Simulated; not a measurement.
Computed results, one entry a study.

### AlVZn in the AlB2 type: Migdal–Eliashberg transition temperature

Symmetry: P-6m2, No. 187, hexagonal system. Conventional cell: a = 4.254 Å, b = 4.254 Å, c = 2.757 Å, α = 90.00°, β = 90.00°, γ = 120.00°. Nearest to V lie 2 V at 2.76 Å and 6 Zn at 2.82 Å and 6 Al at 2.82 Å. Al has 3 Zn at 2.46 Å and 2 Al at 2.76 Å and 6 V at 2.82 Å nearest. Nearest to Zn lie 3 Al at 2.46 Å and 2 Zn at 2.76 Å and 6 V at 2.82 Å. Farther neighbours are not listed.

```xyz
3
Lattice="4.2536 0.0000 0.0000 -2.1268 3.6837 0.0000 0.0000 0.0000 2.7572" Properties=species:S:1:pos:R:3 pbc="T T T"
V     0.0000    0.0000    0.0000
Al    0.0000    2.4558    1.3786
Zn    2.1268    1.2279    1.3786
```

| Property | Result |
| --- | --- |
| method | DFT PBE, scalar-relativistic, plane waves, PAW; PAW set soft_1 |
| program | unnamed code |
| settings of one run | cutoff 420 eV, 9×9×9 k-mesh, Methfessel-Paxton occupations, smearing width 0.2 eV, 12×12×16 scattering mesh, 3×3×3 q-mesh, PAW set soft 1 |
| cost | 9 runs, 20 min in all on 4 threads of AMD EPYC 9R14 (Zen 4), shared host (the runs of this entry) |
| notes | The structure was built from a prototype and need not be the compound’s stable phase. This run has no spin polarisation, although V can carry a moment. The program’s warnings: phonon interpolation lacks quadrupole term. The structure is a hand-built model. By the run’s own test λ is not converged in the fine mesh: it moves by 2 % between the two finest, and by up to 5 % in the other runs. The run’s transport test calls it not converged in the mesh; ρ(300 K) moves by 6 % in the component that moves most. The compound is a prototype filled by a generator; whether it can be made, and whether it orders so, was not tested. μ* is a typed number, phonons are harmonic, and spin fluctuations are left out; at μ* = 0.13 McMillan’s formula turns 1 % in λ into about 4.9 % in Tc. |
| meshes | q 3×3×3, k 9×9×9, scattering 12×12×16 |
| coupling constant λ | 0.508 |
| log mean phonon energy ħω_log | 16.8 meV |
| Allen–Dynes Tc at μ* = 0.1 | 2.57 K |
| Allen–Dynes Tc at μ* = 0.13 | 1.57 K |
| anisotropic Eliashberg Tc at μ* = 0.1 | 3.19 K |
| anisotropic Eliashberg Tc at μ* = 0.13 | 2.19 K |

In the last run (PBE, q 3×3×3, k 9×9×9, scattering 12×12×16), with λ = 0.51 and ħω_log = 16.8 meV, Tc at μ* = 0.13 is 1.5 K by McMillan's formula, 1.6 K by Allen and Dynes's and 2.2 K by the anisotropic Eliashberg equations. Raising μ* from 0.10 to 0.16 lowers the Allen–Dynes value from 2.6 to 0.85 K.

[Logs are printed without paths, hosts, clocks, repeated set-up lines and the standing remarks that a program may print on its own settings, such as how far it seeks lower states.]

[Hosts, paths, dates, database ids (printed as entryN), source tags and the programs' standing remarks are cut or masked in the printed files.]
